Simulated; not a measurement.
# Simulated STM of 1T-FeClI, 2 layers, AB, part 2 of 3

Wanted: filled- and empty-state images of 1T-FeClI, 2 layers, AB.

Plane-wave DFT, PBE-D3(BJ), built-in PAW (the session's first sound run).

So far. Step 2 (Relaxing the slab): The lattice constant a goes from 3.604 to 3.748 Å.

### Step 3. Images and spectra

This step: plane-wave DFT, PBE-D3(BJ), built-in PAW; Tersoff-Hamann images.

In the Tersoff-Hamann model the current follows the density of the states between the Fermi level and the bias, at the tip's place. That density is a faint tail, so the mesh is dense, empty bands are added and converged tightly, and narrow windows give the spectrum.

The cell differs from the one that the last finished run ended in (c 47.959 → 26.212 Å).

The input, input.yaml:

```yaml
crystal:
  lattice:
    - [3.7483557054, 0.0, 0.0]
    - [-1.8741778527, 3.2461712633, 0.0]
    - [0.0, 0.0, 26.2117851176]
  atoms:
    - { symbol: I, position: [0.6666666667, 0.3333333333, 0.3242816146], spin: 0.19 }
    - { symbol: Fe, position: [0.0, 0.0, 0.3899448829], spin: 3.38 }
    - { symbol: Cl, position: [0.3333333333, 0.6666666667, 0.4383010298], spin: 0.12 }
    - { symbol: I, position: [0.0, 0.0, 0.5615377472], spin: -0.2 }
    - { symbol: Fe, position: [0.3333333333, 0.6666666667, 0.6272743099], spin: -3.41 }
    - { symbol: Cl, position: [0.6666666667, 0.3333333333, 0.6757183854], spin: -0.13 }
magnetization:
  spin_polarized: true
kpoints:
  mp_grid: { grid: [18, 18, 1] }
hamiltonian:
  xc: pbe
  dispersion: d3bj
scf:
  occupations: { method: fermi_dirac, width: 0.05 }
  convergence: { dr2_threshold: 1.0e-09 }
  n_extra_bands: 13
efield:
  axis: 3
  dipole_correction: true
  ramp_position: 0.97
  ramp_width: 0.06
output:
  band_densities:
    - { e_range: [-1.2, 0] }
    - { e_range: [-2.0, 0] }
    - { e_range: [-2.8, 0] }
    - { e_range: [0, 1.2] }
    - { e_range: [0, 2.0] }
    - { e_range: [0, 2.8] }
    - { e_range: [-3.0, -2.8] }
    - { e_range: [-2.8, -2.6] }
    - { e_range: [-2.6, -2.4] }
    - { e_range: [-2.4, -2.2] }
    - { e_range: [-2.2, -2.0] }
    - { e_range: [-2.0, -1.8] }
    - { e_range: [-1.8, -1.6] }
    - { e_range: [-1.6, -1.4] }
    - { e_range: [-1.4, -1.2] }
    - { e_range: [-1.2, -1.0] }
    - { e_range: [-1.0, -0.8] }
    - { e_range: [-0.8, -0.6] }
    - { e_range: [-0.6, -0.4] }
    - { e_range: [-0.4, -0.2] }
    - { e_range: [-0.2, 0.0] }
    - { e_range: [0.0, 0.2] }
    - { e_range: [0.2, 0.4] }
    - { e_range: [0.4, 0.6] }
    - { e_range: [0.6, 0.8] }
    - { e_range: [0.8, 1.0] }
    - { e_range: [1.0, 1.2] }
    - { e_range: [1.2, 1.4] }
    - { e_range: [1.4, 1.6] }
    - { e_range: [1.6, 1.8] }
    - { e_range: [1.8, 2.0] }
    - { e_range: [2.0, 2.2] }
    - { e_range: [2.2, 2.4] }
    - { e_range: [2.4, 2.6] }
    - { e_range: [2.6, 2.8] }
    - { e_range: [2.8, 3.0] }
  band_residual_tolerance: 0.0001
  dos: { projected: true, e_range: [-5, 4] }
  write_potential: true
  write_density: true
  volumetric_format: npy
```

Started as:

```bash
> dft run input.yaml --threads 4 --pin off --max-ram 6144MiB --backend cpu --events-out ev --progress --plain --runs-dir out
```

Numbers of over 12 decimals in the logs are rounded to 6 here.

The program printed:

```text
[...]
Crystal: 6 atoms, lattice volume = 318.940 Å³
Basis set: ecut = 420 eV, 6267 PW (Γ)
Bands: 53, of which v1, the nominal top of the filled ones, is band 40 counted from 1 (39 counted from 0)
Symmetry: 6 space group operations
k-points: 37 of 324 (time reversal used)
[...]
Starting moments: Σ|m| = 7.43 μB on 6 of 6 sites
[...]
SCF iter   1: F=—  HF=-26147.443616 eV  |F-HF|=—  |Δ(HF+E_count)|=         —  Δρ=1.71e-2 (↑1.71e-2 ↓1.69e-2)  dr2=8.44e-1  dr2_m=6.55e-1  M=-0.002 μB ∫|m|=7.979 μB  β_m=0.30  ethr=1.02e-3  p=-0.000 e·Å  D=-7.08e-7 V/Å  ΔV_dip=0.00 eV  dr2_dipole=3.66e-2  V_vac-E_F(+/−)=4.96/4.96 eV  ⟨swp⟩=3.2  Hψ=24870  notcnv=0  defer=1
[...]
efield: sawtooth ramp at fractional position 0.9700 (set: `efield.ramp_position`, or a place that a band, a saddle search or an elastic batch's reference lends), width 0.0600; the density the first Hamiltonian is built on has a dipole p = -0.000 e·Å; the dipole correction subtracts the counter field D = -7.08e-7 V/Å, which shifts the + side's vacuum level by +0.00 eV against the − side's; the planar-averaged density in the ramp window peaks in size at 1.4e-5 e/Å³
[...]
SCF iter   2: F=—  HF=-26148.410302 eV  |F-HF|=—  |Δ(HF+E_count)|=   9.67e-1  Δρ=1.15e-2 (↑1.14e-2 ↓1.15e-2)  dr2=1.59e-1  dr2_m=3.25e-1  M=-0.021 μB ∫|m|=7.987 μB  β_m=0.49  ethr=1.02e-3  p=-0.023 e·Å  D=-1.28e-2 V/Å  ΔV_dip=0.34 eV  dr2_dipole=2.41e-3  V_vac-E_F(+/−)=4.81/4.47 eV  ⟨swp⟩=4.1  Hψ=7826  notcnv=0  defer=82
density mixer auto → msr1: a metal under ldos (density of states about μ 1.25 of a free-electron gas's, 72 screened modes)
SCF iter   3: F=—  HF=-26149.384952 eV  |F-HF|=—  |Δ(HF+E_count)|=   9.75e-1  Δρ=4.17e-3 (↑4.17e-3 ↓4.13e-3)  dr2=6.74e-2  dr2_m=2.74e-2  M=-0.039 μB ∫|m|=8.002 μB  β_m=0.64  ethr=1.98e-4  p=-0.030 e·Å  D=-1.72e-2 V/Å  ΔV_dip=0.45 eV  dr2_dipole=8.72e-4  V_vac-E_F(+/−)=5.05/4.59 eV  ⟨swp⟩=3.3  Hψ=8543  notcnv=0  defer=270
[...]
SCF iter  16: F=-26149.491885 eV  HF=-26149.491885 eV  |F-HF|=9.97e-10  |Δ(HF+E_count)|=  2.18e-11  Δρ=1.87e-7 (↑1.87e-7 ↓1.82e-7)  dr2=8.23e-10  dr2_m=4.36e-11  M=-0.054 μB ∫|m|=8.015 μB  ethr=1.00e-12  p=-0.046 e·Å  D=-2.59e-2 V/Å  ΔV_dip=0.68 eV  dr2_dipole=2.13e-10  V_vac-E_F(+/−)=5.40/4.72 eV  ⟨swp⟩=16.6  Hψ=18337  notcnv=0
[...]
SCF 1 converged in 16 iterations: F = -26149.491885 eV  dr2 = 8.23e-10
[...]
solved again in the potential of the output density, not every published eigenvalue holds within its bar: in spin ↑, 1189 eigenvalues moved, the lowest at band 0; the one that moved furthest (k=35, band 0), published at -88.375 eV, moved by 0.00024 eV, against a bar of 0.00014 eV; in spin ↓, 1164 eigenvalues moved, the lowest at band 0; the one that moved furthest (k=35, band 0), published at -88.437 eV, moved by -0. [...]
[...]
SCF converged after 16 iterations
Magnetization: -0.0535 μB (39.9732 up, 40.0268 down)
Absolute magnetization: 8.0166 μB (∫|ρ↑−ρ↓|, with the PAW one-centre terms)
[...]
Per-site moments (μB) at R_I (Å): [(0.189942, 1.140602), (3.382536, 1.034541), (0.124291, 1.034541), (-0.198388, 1.141095), (-3.412771, 1.035021), (-0.134777, 1.035021)]
Free energy (F): -26149.491885 eV
[...]
Internal energy: -26149.450726 eV  (E = F + TS)
E sigma→0 (E₀):  -26149.471305 eV
Entropy (-TS):   -0.041160 eV (-6.860 meV/atom)
Fermi energy:    1.037395 eV
Dipole field:    D = -0.025903 V/Å  (p = -0.045655 e·Å, saw-weighted, corrected)
Work function:   Φ+ = 5.4025 eV   Φ− = 4.7236 eV
Levels:          The Fermi level and band energies are counted from a zero that moves with the ramp; work functions are not
[...]
--- Band table (eV; the first three rows and the last of 74) ---
  k-point 0 ↑: bands = [... 36 lower, -0.0009, 0.7513, 0.7513, 0.8430, 0.8430, 1.4118, 2.6903, 2.6903, ... 9 higher]
  k-point 1 ↑: bands = [... 36 lower, -0.0726, 0.6687, 0.7827, 0.8066, 0.8118, 1.4480, 2.5980, 2.6691, ... 9 higher]
  k-point 2 ↑: bands = [... 36 lower, -0.2381, 0.2487, 0.7245, 0.8105, 0.9284, 1.5205, 2.4079, 2.6151, ... 9 higher]
  k-point 36 ↓: bands = [... 36 lower, -1.4589, -0.7065, 0.0836, 1.1257, 1.2764, 1.4321, 2.0752, 2.5452, ... 9 higher]
--- Band densities, each state counted as filled ---
  window                                       electrons  max residual (eV)  cut levels
  e_range: [-1.2, 0]                 2.200617 + 2.367284             2.1e-6           0
  e_range: [-2, 0]                   3.317901 + 3.391975             2.1e-6           0
  e_range: [-2.8, 0]                 6.854938 + 6.435185             2.1e-6           0
  e_range: [0, 1.2]                  2.620370 + 2.546296             2.6e-5           0
  e_range: [0, 2]                    4.040123 + 3.947531             4.2e-5           0
  e_range: [0, 2.8]                  4.043210 + 3.947531             4.2e-5           0
  e_range: [-3, -2.8]                0.697531 + 1.209877             2.6e-6           0
  e_range: [-2.8, -2.6]              1.456790 + 1.000000             1.9e-6           0
  e_range: [-2.6, -2.4]              0.950617 + 0.858025             1.8e-6           0
  e_range: [-2.4, -2.2]              0.632716 + 0.734568             1.8e-6           0
  e_range: [-2.2, -2]                0.496914 + 0.450617             1.8e-6           0
  e_range: [-2, -1.8]                0.111111 + 0.092593             1.7e-6           0
  e_range: [-1.8, -1.6]              0.209877 + 0.172840             1.7e-6           0
  e_range: [-1.6, -1.4]              0.481481 + 0.240741             1.6e-6           0
  e_range: [-1.4, -1.2]              0.314815 + 0.518519             1.7e-6           0
  e_range: [-1.2, -1]                0.521605 + 0.385802             1.8e-6           0
  e_range: [-1, -0.8]                0.240741 + 0.376543             1.8e-6           0
  e_range: [-0.8, -0.6]              0.287037 + 0.324074             2.1e-6           0
  e_range: [-0.6, -0.4]              0.111111 + 0.092593             1.4e-6           0
  e_range: [-0.4, -0.2]              0.459877 + 0.663580             1.4e-6           0
  e_range: [-0.2, 0]                 0.580247 + 0.524691             1.4e-6           0
  e_range: [0, 0.2]                  0.506173 + 0.487654             2.6e-6           0
  e_range: [0.2, 0.4]                0.543210 + 0.487654             7.1e-6           0
  e_range: [0.4, 0.6]                0.990741 + 0.972222             2.6e-5           0
  e_range: [0.6, 0.8]                0.000000 + 0.000000                  -           0
  e_range: [0.8, 1]                  0.000000 + 0.000000                  -           0
  e_range: [1, 1.2]                  0.580247 + 0.598765             9.4e-6           0
  e_range: [1.2, 1.4]                0.555556 + 0.592593             6.9e-6           0
  e_range: [1.4, 1.6]                0.839506 + 0.783951             4.2e-5           0
  e_range: [1.6, 1.8]                0.024691 + 0.024691             4.2e-5           0
  e_range: [1.8, 2]                  0.000000 + 0.000000                  -           0
  e_range: [2, 2.2]                  0.000000 + 0.000000                  -           0
  e_range: [2.2, 2.4]                0.000000 + 0.000000                  -           0
  e_range: [2.4, 2.6]                0.000000 + 0.000000                  -           0
  e_range: [2.6, 2.8]                0.003086 + 0.000000             2.7e-6           0
  e_range: [2.8, 3]                  0.083333 + 0.049383             3.1e-6           0
```

Run time: 62 s. Hardware: 4 threads of Arm Neoverse V2, shared host; peak memory 1.6 GiB; 4 min of CPU time.

The column dr2 measures how far the density is from self-consistency, as an energy; F and HF (Harris–Foulkes) agree once it is small.

Numbers from this step:

- energy at zero smearing: -26149.4713 eV
- total moment: -0.05352 μB
- site moments: 0.1899, 3.383, 0.1243, -0.1984, -3.413, -0.1348 μB
- work function, upper face: 5.403 eV
- work function, lower face: 4.724 eV
- dipole along the normal: -0.04566 e·Å
- decay constant at -1.2 V: 1.458 Å⁻¹
- decay constant at -2 V: 1.463 Å⁻¹
- decay constant at -2.8 V: 1.480 Å⁻¹
- decay constant at +1.2 V: 1.198 Å⁻¹
- decay constant at +2 V: 1.179 Å⁻¹
- decay constant at +2.8 V: 1.167 Å⁻¹
- step between the vacuum levels: 0.6789 eV

Tip height over the top atom over a1 and a2. Constant current at the density 1.014e-06 e/Å^3, sample bias +2.8 V.

Ten even steps from '_' (4.467 Å) to '@' (4.554 Å):
```
______......::::::------------------::::::......______
______........::::::::::----::::::::::........________
__..............::::::::::::::::::..............______
......................................................
......................................................
::::..........________________..........::::::::::::::
::::::......__________________......::::::------------
--::::::....________________....::::::------======----
----::::....______________....::::----================
==--::::....____________....::::--====++++++++++++++==
==--::::....__________....::::--==++++************++++
==----::....________....::----==++****##########****++
==----::....______....::----==++**######%%%%######**++
==--::::....____....::::--==++**####%%%%%%%%%%####**++
==--::::..........::::--==++**##%%%%@@@@@@@@%%%%##**++
==--::::........::::--==++**##%%%%@@@@@@@@@@%%%%##**++
==--::..........::--==++**####%%@@@@@@@@@@@@%%####**++
--::::........::::--==++**##%%@@@@@@@@@@@@@@%%##**++==
--::..........::--==++**####%%@@@@@@@@@@@@%%####**++==
::::........::::--==++**##%%%%@@@@@@@@@@%%%%##**++==--
::..........::----==++**##%%%%@@@@@@@@%%%%##**++==----
............::--====++**####%%%%%%%%%%####**++====--::
....__......::--====++**######%%%%######**++====--::..
________....::--====++****##########****++====--::....
________....::----==++++************++++==----::....__
________....::----====++++++++++++++====----::....____
________....::::----================----::::....______
```
Columns: a1 from 0 to 0.963; rows upwards: a2 from 0 to 0.963.

Tip height over the top atom over a1 and a2. Constant current at the density 1.413e-06 e/Å^3, sample bias +2.8 V, tip polarisation 0.4 along the up spin.

Values in Å, 12 rows by 16 columns, each cell a mean:
```
4.473 4.475 4.478 4.483 4.488 4.492 4.495 4.496 4.496 4.494 4.491 4.486 4.482 4.477 4.474 4.473
4.479 4.479 4.479 4.480 4.481 4.482 4.482 4.482 4.482 4.481 4.481 4.480 4.479 4.479 4.479 4.479
4.487 4.484 4.481 4.477 4.474 4.472 4.472 4.473 4.475 4.478 4.481 4.485 4.488 4.489 4.490 4.489
4.496 4.489 4.482 4.475 4.470 4.468 4.469 4.472 4.478 4.485 4.492 4.498 4.503 4.505 4.504 4.502
4.503 4.493 4.483 4.474 4.469 4.469 4.473 4.481 4.490 4.500 4.510 4.517 4.521 4.522 4.518 4.512
4.506 4.494 4.483 4.475 4.472 4.475 4.483 4.495 4.507 4.518 4.528 4.534 4.537 4.534 4.528 4.518
4.504 4.492 4.482 4.477 4.478 4.485 4.496 4.510 4.523 4.535 4.543 4.547 4.546 4.540 4.531 4.519
4.499 4.488 4.481 4.480 4.485 4.495 4.509 4.523 4.536 4.546 4.552 4.553 4.548 4.539 4.527 4.514
4.491 4.483 4.480 4.483 4.492 4.504 4.518 4.531 4.541 4.549 4.551 4.548 4.541 4.530 4.517 4.504
4.482 4.478 4.478 4.485 4.496 4.508 4.521 4.532 4.539 4.543 4.542 4.537 4.528 4.516 4.503 4.492
4.475 4.474 4.478 4.486 4.496 4.507 4.517 4.525 4.529 4.530 4.526 4.520 4.511 4.499 4.489 4.481
4.471 4.473 4.478 4.485 4.494 4.501 4.508 4.512 4.514 4.512 4.508 4.502 4.494 4.485 4.478 4.473
```
Columns: a1 from 0 to 0.963; rows upwards: a2 from 0 to 0.963.

Tip height over the top atom over a1 and a2. Constant current at the density 4.667e-05 e/Å^3, sample bias +2 V, tip polarisation 0.4 along the up spin.

Ten even steps from '0' (2.85 Å) to '9' (3.15 Å):
```
111222333444444444333222111
112222233333333333322222111
222222222222322222222222222
222222222222222222222222222
222222111111111112222223333
332221111000011112223333333
333221100000001122333444444
433221100000011223344555554
443221000000012234455566555
543221000000122345566666665
543221000001223456677777766
543321000012334566778887766
543221101122345677888888776
543221111223456778899988776
543221112234567889999998876
543221122345677899999998776
543222223456678999999998766
433222233456788999999988765
432222234567789999999987765
332222334567889999999887654
322222345567889999998876554
222222345667888999888766543
222223345667788888877665433
211223345567777877776554332
111223345566677776665543322
111223344556666666554433221
111222334455555555443322211
```
Columns: a1 from 0 to 0.963; rows upwards: a2 from 0 to 0.963.

Tip height over the top atom over a1 and a2. Constant current at the density 4.700e-05 e/Å^3, sample bias -2.8 V.

Ten even steps from '0' (2.77 Å) to '9' (3.21 Å):
```
000112234445555544432211000
001112233344444433322111000
111112222333333322221111111
111111222222222222111111111
222211111111111111122222222
322221111100111112222333333
333221100000001122333444444
443221100000011223444555554
543321100000112334555666655
544321000000123445566666665
554321000001234556677777766
654321100112345667788888776
654321101123456678888888876
654321111234566788899988876
654321112345667889999998876
543221122345678899999998876
543221223456788999999998876
543211234556788999999988765
432212234567889999999988765
322112234567889999999887654
321112345667889999998876654
211112345667888999888766543
111112345667888888887665432
100112345667788888776654321
000112345566777777665543211
000112344556666666554432110
000112334555666655543321100
```
Columns: a1 from 0 to 0.963; rows upwards: a2 from 0 to 0.963.

Density over a1 and a2. Constant height 4.5 Å over the top atom, sample bias +1.2 V, tip polarisation 0.4 along the up spin.

Ten even steps from '0' (5.62 × 1e-7 e/Å³) to '9' (7.59 × 1e-7 e/Å³):
```
333333333333333333333333333
333333333322222233333333333
333322222222222222222333333
333222221111111122222333333
333222111110111112223333333
333221110000001112233344444
333221100000001122333444444
433211000000001123344455544
433211000000011233445555554
432211000000112234556666655
432210000000122345566666655
432211000011223456677777665
432211000112234567788887765
432211111122345677888887765
432211111223456788999988765
433221122334567889999988765
433222223345677899999987765
433222233455678999999987655
433222334456788999999887654
333223334566788999998876654
333333344566788999988766544
333333445566788888887665544
333333445566777887776655443
333333445566677777666554433
333333444555666666555444333
333333444455555555544443333
333333334444444444443333333
```
Columns: a1 from 0 to 0.963; rows upwards: a2 from 0 to 0.963.

The local density of states 4 A over the top atom by energy, zero at the Fermi level; values in e/(Å³ eV):

| energy (eV) | mean over the cell | over Cl (atom 6) | over Fe (atom 5) |
| --- | --- | --- | --- |
| -2.90 | 9.7e-7 | 1.6e-6 | 6.6e-7 |
| -2.70 | 7.7e-7 | 1.6e-6 | 3.6e-7 |
| -2.30 | 2.5e-6 | 3.5e-6 | 2.0e-6 |
| -2.10 | 2.6e-6 | 3.3e-6 | 2.2e-6 |
| -1.70 | 1.4e-7 | 3.0e-7 | 7.0e-8 |
| -1.50 | 7.2e-7 | 1.0e-6 | 5.8e-7 |
| -1.30 | 1.3e-6 | 1.9e-6 | 1.0e-6 |
| -0.90 | 4.2e-7 | 5.8e-7 | 3.0e-7 |
| -0.70 | 2.0e-7 | 2.2e-7 | 1.8e-7 |
| -0.50 | 8.3e-8 | 8.1e-8 | 7.8e-8 |
| -0.10 | 2.8e-7 | 3.6e-7 | 2.3e-7 |
| 0.10 | 2.5e-7 | 3.3e-7 | 1.8e-7 |
| 0.50 | 2.9e-6 | 4.0e-6 | 2.3e-6 |
| 0.70 | 0 | 0 | 0 |
| 0.90 | 0 | 0 | 0 |
| 1.30 | 5.7e-6 | 6.2e-6 | 5.6e-6 |
| 1.50 | 2.3e-6 | 3.2e-6 | 2.1e-6 |
| 1.70 | 5.9e-10 | 2.6e-16 | 1.6e-17 |
| 2.10 | 0 | 0 | 0 |
| 2.30 | 0 | 0 | 0 |
| 2.70 | 4.8e-7 | 4.8e-7 | 4.8e-7 |
| 2.90 | 2.4e-5 | 2.4e-5 | 2.3e-5 |

Table of spin polarisation of the vacuum states at 4 A by energy, zero at the Fermi level:

| energy (eV) | mean over the cell | over Cl (atom 6) | over Fe (atom 5) |
| --- | --- | --- | --- |
| -2.90 | -0.187 | -0.270 | -0.0562 |
| -2.70 | 0.267 | 0.307 | 0.286 |
| -2.50 | 0.125 | 0.0588 | 0.274 |
| -2.30 | -0.671 | -0.666 | -0.656 |
| -2.10 | -0.367 | -0.335 | -0.375 |
| -1.90 | 0.721 | 0.703 | 0.804 |
| -1.70 | -0.427 | -0.700 | 0.160 |
| -1.50 | -0.870 | -0.878 | -0.861 |
| -1.30 | -0.962 | -0.969 | -0.959 |
| -1.10 | -0.990 | -0.992 | -0.991 |
| -0.90 | -0.998 | -0.997 | -0.999 |
| -0.70 | -0.978 | -0.969 | -0.982 |
| -0.50 | -0.976 | -0.966 | -0.980 |
| -0.30 | 0.754 | 0.833 | 0.667 |
| -0.10 | 0.984 | 0.985 | 0.986 |
| 0.10 | 0.996 | 0.996 | 0.997 |
| 0.30 | 0.967 | 0.983 | 0.909 |
| 0.50 | 0.990 | 0.992 | 0.989 |
| 0.70 | - | - | - |
| 0.90 | - | - | - |
| 1.10 | 0.989 | 0.987 | 0.989 |
| 1.30 | 0.982 | 0.979 | 0.983 |
| 1.50 | 0.979 | 0.980 | 0.979 |
| 1.70 | 1.000 | - | - |
| 1.90 | - | - | - |
| 2.10 | - | - | - |
| 2.30 | - | - | - |
| 2.50 | - | - | - |
| 2.70 | 1 | 1 | 1 |
| 2.90 | -0.752 | -0.747 | -0.754 |

States from 0 to 2 eV. Planar mean of the window's density against height over the top atom:

| height over the top atom (Å) | planar mean of the window's density (e/Å³) |
| --- | --- |
| 1.50 | 0.00116 |
| 1.75 | 6.4e-4 |
| 2.00 | 3.5e-4 |
| 2.25 | 2.0e-4 |
| 2.50 | 1.1e-4 |
| 2.75 | 6.0e-5 |
| 3.00 | 3.3e-5 |
| 3.25 | 1.9e-5 |
| 3.50 | 1.0e-5 |
| 3.75 | 5.7e-6 |
| 4.00 | 3.2e-6 |
| 4.25 | 1.7e-6 |
| 4.50 | 9.7e-7 |
| 4.75 | 5.4e-7 |
| 5.00 | 3.0e-7 |
| 5.25 | 1.7e-7 |
| 5.50 | 9.4e-8 |
| 5.75 | 5.2e-8 |
| 6.00 | 2.9e-8 |
| 6.25 | 1.7e-8 |
| 6.50 | 9.3e-9 |
| 6.75 | 5.2e-9 |

Projected DOS per atom over height of the atomic layer and energy from the Fermi level. Layers: I Fe Cl I Fe Cl from below.

Ten even steps from '_' (0.00 states/eV) to '@' (2.81 states/eV), each cell a mean:
```
__::____::__
__..________
____________
____________
____________
__::____::__
..@@....%%..
__..____..__
__%%____@@__
__@@____@@__
..**__..++__
::..__::..__
--::..--::..
::::..::..__
....__::..__
--++::++**--
##@@::**%%::
==%%..--@@..
====::======
::::**..::++
::--==::::++
::==##--++%%
```
Columns: height of the atomic layer (Å) from 8.5 to 17.7 (not evenly spaced); rows upwards: energy from the Fermi level (eV) from -4.97 to 3.92.

[end of part 2 of 3]

[Logs are printed without paths, hosts, clocks, repeated set-up lines and the standing remarks that a program may print on its own settings, such as how far it seeks lower states.]

[Hosts, paths, dates, database ids (printed as entryN), source tags and the programs' standing remarks are cut or masked in the printed files.]
